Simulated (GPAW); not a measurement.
# 1T-HfSSe monolayer in an electric field, part 2 of 2

Aim: the dipole that a field along the normal induces in 1T-HfSSe monolayer.

GPAW 26.7.0; GPAW, PAW setups; layer in a repeated cell with vacuum, relaxation of atoms and in-plane cell (the session's first sound run).

So far. Step 4 (In a field): The dipole is now -0.0637 e Å, against 0.0013 in the run without a field. Step 5 (Field on): The dipole is now -0.0312 e Å, against 0.0013 in the run without a field.

## 8. Field on

Level of this step: GPAW, PAW setups; slab in vacuum (GPAW).

Input file run.py:

```python
import json
import numpy as np
from ase import Atoms
from gpaw import GPAW, PW
from gpaw.external import ConstantElectricField

slab = Atoms(
    ['Se', 'Hf', 'S'],
    positions=[
        [1.85624, 1.07170, 7.00000],
        [-0.00000, -0.00000, 8.62772],
        [0.00000, 2.14341, 10.01983]],
    cell=[[3.71249, -0.0, 0.0], [-1.85624, 3.2151, 0.0], [0.0, 0.0, 17.0198]],
    pbc=[True, True, False])

slab.calc = GPAW(mode=PW(400), xc='PBE', kpts={'size': (9, 9, 1), 'gamma': True},
                 occupations={'name': 'fermi-dirac', 'width': 0.05}, nbands='160%',
                 convergence={'density': 1e-05}, maxiter=200,
                 poissonsolver={'dipolelayer': 'xy'},
                 external=ConstantElectricField(0.1, [0, 0, 1]),
                 symmetry={'tolerance': 1e-3}, txt='slab.txt')
result = {}
energy = slab.get_potential_energy()
fermi = slab.calc.get_fermi_level()
v = slab.calc.get_electrostatic_potential().mean((0, 1)) - fermi
n = slab.calc.get_pseudo_density().mean((0, 1))
L = slab.cell[2, 2]
z = np.arange(len(v)) * L / len(v)
low, high = slab.positions[:, 2].min(), slab.positions[:, 2].max()
below, above = np.interp([low - 4.8, high + 4.8], z, v)
slopes = [np.interp(x, z, np.gradient(v, z)) for x in (low - 4.8, high + 4.8)]
eps = np.array([[slab.calc.get_eigenvalues(k, s) for k in range(len(slab.calc.get_ibz_k_points()))]
                for s in range(slab.calc.get_number_of_spins())]) - fermi
top, bottom = eps[eps < 0].max(), eps[eps > 0].min()
dipole = slab.get_dipole_moment()[2]
print(f'energy {energy:.4f} eV, Fermi level {fermi:.4f} eV, dipole {dipole:.5f} e A')
print(f'potential 4.8 A off the faces, from the Fermi level: lower {below:.4f} eV, upper {above:.4f} eV')
print(f'slope of the potential there: lower {slopes[0]:.5f}, upper {slopes[1]:.5f} eV/A')
print(f'nearest levels on the mesh: {top:.4f} and {bottom:.4f} eV')
print('magnetic moment', round(slab.get_magnetic_moment(), 3))
result.update(energy=energy, fermi=fermi, dipole=dipole, below=below, above=above, slopes=slopes, edges=[top, bottom],
              z=z.tolist(), v=v.tolist(), n=n.tolist(), positions=slab.positions.tolist(),
              forces=slab.get_forces(apply_constraint=False).tolist(), moments=slab.get_magnetic_moments().tolist())
json.dump(result, open('result.json', 'w'))
```

The run is started by

```
$ OMP_NUM_THREADS=1 OPENBLAS_NUM_THREADS=1 python run.py
```

Output:

```text
energy -19.4658 eV, Fermi level -1.3823 eV, dipole 0.03390 e A
potential 4.8 A off the faces, from the Fermi level: lower 5.6797 eV, upper 5.1658 eV
slope of the potential there: lower -0.00008, upper 0.00002 eV/A
nearest levels on the mesh: -0.4073 and 0.4648 eV
magnetic moment 0.0
```

It took 62 s on 1 thread of Arm Neoverse V2, shared host; peak memory 0.26 GiB.

Electrostatic potential energy of an electron (without an applied field's), less the Fermi level, planar mean against z:

z (Å), electrostatic potential energy of an electron (without an applied field's), less the Fermi level, planar mean (eV) and a bar from the least value:
```
      0.0        5.4 ##############################
      0.5        5.7 ##############################
      1.0        5.7 ##############################
      1.5        5.7 ##############################
      2.0        5.7 ##############################
      2.5        5.7 ##############################
      3.0        5.7 ##############################
      3.5        5.7 ##############################
      4.0        5.7 ##############################
      4.5        5.7 ##############################
      5.0        5.6 ##############################
      5.5        5.2 #############################
      6.0        3.5 ###########################
      6.5       -3.4 ##################
      7.0      -15.0 ##
      7.5       -6.6 #############
      8.0       -6.9 #############
      8.5      -16.1 
      9.0      -12.2 #####
      9.5       -7.4 ############
     10.0      -13.9 ###
     10.5       -2.8 ##################
     11.0        3.4 ###########################
     11.5        4.8 #############################
     12.0        5.1 #############################
     12.5        5.2 #############################
     13.0        5.2 #############################
     13.5        5.2 #############################
     14.0        5.2 #############################
     14.5        5.2 #############################
     15.0        5.2 #############################
     15.5        5.2 #############################
     16.0        5.2 #############################
     16.5        5.2 #############################
```

The dipole is now 0.0339 e Å, against 0.0013 in the run without a field.

## 9. Field on

Changes to run.py since step 8:

```diff
@@ -19,3 +19,3 @@
                  poissonsolver={'dipolelayer': 'xy'},
-                 external=ConstantElectricField(0.1, [0, 0, 1]),
+                 external=ConstantElectricField(0.2, [0, 0, 1]),
                  symmetry={'tolerance': 1e-3}, txt='slab.txt')
```

Output:

```text
energy -19.4708 eV, Fermi level -1.3881 eV, dipole 0.06646 e A
potential 4.8 A off the faces, from the Fermi level: lower 5.9350 eV, upper 4.9274 eV
slope of the potential there: lower -0.00011, upper 0.00001 eV/A
nearest levels on the mesh: -0.4099 and 0.4675 eV
magnetic moment 0.0
```

Elapsed: 62 s, on 1 thread; peak memory 0.26 GiB.

Table of electrostatic potential energy of an electron (without an applied field's), less the Fermi level, planar mean by z:

```csv
z (Å),"electrostatic potential energy of an electron (without an applied field's), less the Fermi level, planar mean (eV)"
0.0,5.43
0.5,5.93
1.0,5.93
1.5,5.93
2.0,5.93
2.5,5.93
3.0,5.93
3.5,5.93
4.0,5.93
4.5,5.91
5.0,5.82
5.5,5.44
6.0,3.72
6.5,-3.17
7.0,-14.8
7.5,-6.52
8.0,-6.86
8.5,-16.1
9.0,-12.3
9.5,-7.53
10.0,-14.0
10.5,-3.00
11.0,3.18
11.5,4.58
12.0,4.86
12.5,4.91
13.0,4.92
13.5,4.93
14.0,4.93
14.5,4.93
15.0,4.93
15.5,4.93
16.0,4.93
16.5,4.93
```

The dipole is now 0.0665 e Å, against 0.0013 in the run without a field.

## 10. Field on

Changes to run.py since step 9:

```diff
@@ -19,3 +19,3 @@
                  poissonsolver={'dipolelayer': 'xy'},
-                 external=ConstantElectricField(0.2, [0, 0, 1]),
+                 external=ConstantElectricField(0.3, [0, 0, 1]),
                  symmetry={'tolerance': 1e-3}, txt='slab.txt')
```

Output:

```text
energy -19.4791 eV, Fermi level -1.3946 eV, dipole 0.09905 e A
potential 4.8 A off the faces, from the Fermi level: lower 6.1916 eV, upper 4.6899 eV
slope of the potential there: lower -0.00014, upper 0.00000 eV/A
nearest levels on the mesh: -0.4126 and 0.4701 eV
magnetic moment 0.0
```

Wall time 62 s (1 thread); peak memory 0.26 GiB.

The dipole is now 0.0991 e Å, against 0.0013 in the run without a field.

## 11. The series

The members are put on one axis.

This step: induced dipole against applied field (GPAW 26.7.0).

Table of dipole along the normal by field:

```csv
field (V/Å),dipole along the normal (e·Å)
-0.200,-0.0637
-0.100,-0.0312
-0.050,-0.0149
0.000,0.00134
0.050,0.0176
0.100,0.0339
0.200,0.0665
0.300,0.0991
```

## 12. A changed run

One more run, with changed settings.

This step: GPAW, PAW setups; slab in vacuum (GPAW 26.7.0).

Changes to run.py since step 10:

```diff
@@ -4,3 +4,2 @@
 from gpaw import GPAW, PW
-from gpaw.external import ConstantElectricField
 
@@ -15,7 +14,6 @@
 
-slab.calc = GPAW(mode=PW(400), xc='PBE', kpts={'size': (9, 9, 1), 'gamma': True},
+slab.calc = GPAW(mode=PW(140), xc='PBE', kpts={'size': (9, 9, 1), 'gamma': True},
                  occupations={'name': 'fermi-dirac', 'width': 0.05}, nbands='160%',
-                 convergence={'density': 1e-05}, maxiter=200,
+                 convergence={'density': 1e-05}, maxiter=50,
                  poissonsolver={'dipolelayer': 'xy'},
-                 external=ConstantElectricField(0.3, [0, 0, 1]),
                  symmetry={'tolerance': 1e-3}, txt='slab.txt')
```

Output:

```text
energy -18.0880 eV, Fermi level -1.3681 eV, dipole 0.00466 e A
potential 4.8 A off the faces, from the Fermi level: lower 5.4443 eV, upper 5.4035 eV
slope of the potential there: lower 0.00085, upper 0.00373 eV/A
nearest levels on the mesh: -0.4197 and 0.4769 eV
magnetic moment 0.0
```

It took 4.4 s on 1 thread; peak memory 0.13 GiB.

The run finished. A setting was moved off its sound value on purpose, so it serves as a test and not as the result.

The fault put into the input: a cutoff far too low (ecut = 140).

Side by side:

```csv
quantity,this run,sound run,difference
dipole along the normal (e·Å),0.0046622,0.0013411,0.00332
upper work function (eV),5.4035,5.4053,-0.00181
lower work function (eV),5.4443,5.4257,0.0186
upper ionisation energy (eV),5.8231,5.8100,0.0131
```

## 13. What came out

```yaml
work_function_upper_and_lower_face_fermi_level_placed_in_the_gap_by_the_smearing: 5.405 and 5.426 eV
ionisation_energy_from_the_upper_face_highest_filled_level_on_the_mesh: 5.81 eV
electron_affinity_from_the_upper_face_lowest_empty_kohn_sham_level_on_the_mesh: 4.94 eV
dipole_along_the_normal: 0.00134 e Å
induced_dipole_per_field: 0.326 e Å per V/Å
out_of_plane_polarisability_per_area_alpha_eps_0_a: 4.94 Å
```

What this shows: The field induces 0.326 e Å per V/Å, a polarisable thickness α/(ε0 A) of 4.94 Å beside 3.02 Å between the outermost nuclei. A perfect conductor would give the distance between its two image planes; a dielectric of thickness t gives t(1 - 1/ε). The levels nearest the Fermi level on the mesh lie 0.867 eV apart, so the slab is gapped there: the smearing puts the Fermi level inside the gap, and from either face the ionisation energy is the work function plus 0.40 eV. Both are Kohn-Sham levels on the mesh, and semilocal gaps are too small, so the affinity tends to come out too large and the ionisation energy too small. The induced dipole is linear in the field over this range. With elements this heavy, spin-orbit coupling can move band edges by tenths of an eV. The small printed dipole stands for a step of -20 meV from the lower to the upper face, and the probes find -20 meV; values this small are near the numerical noise of both. The layer's cell and atoms come from the relaxation; spin-orbit coupling and temperature are left out.

[Logs are printed without paths, hosts, clocks, repeated set-up lines and the standing remarks that a program may print on its own settings, such as how far it seeks lower states.]

[Hosts, paths, dates, database ids (printed as entryN), source tags and the programs' standing remarks are cut or masked in the printed files.]
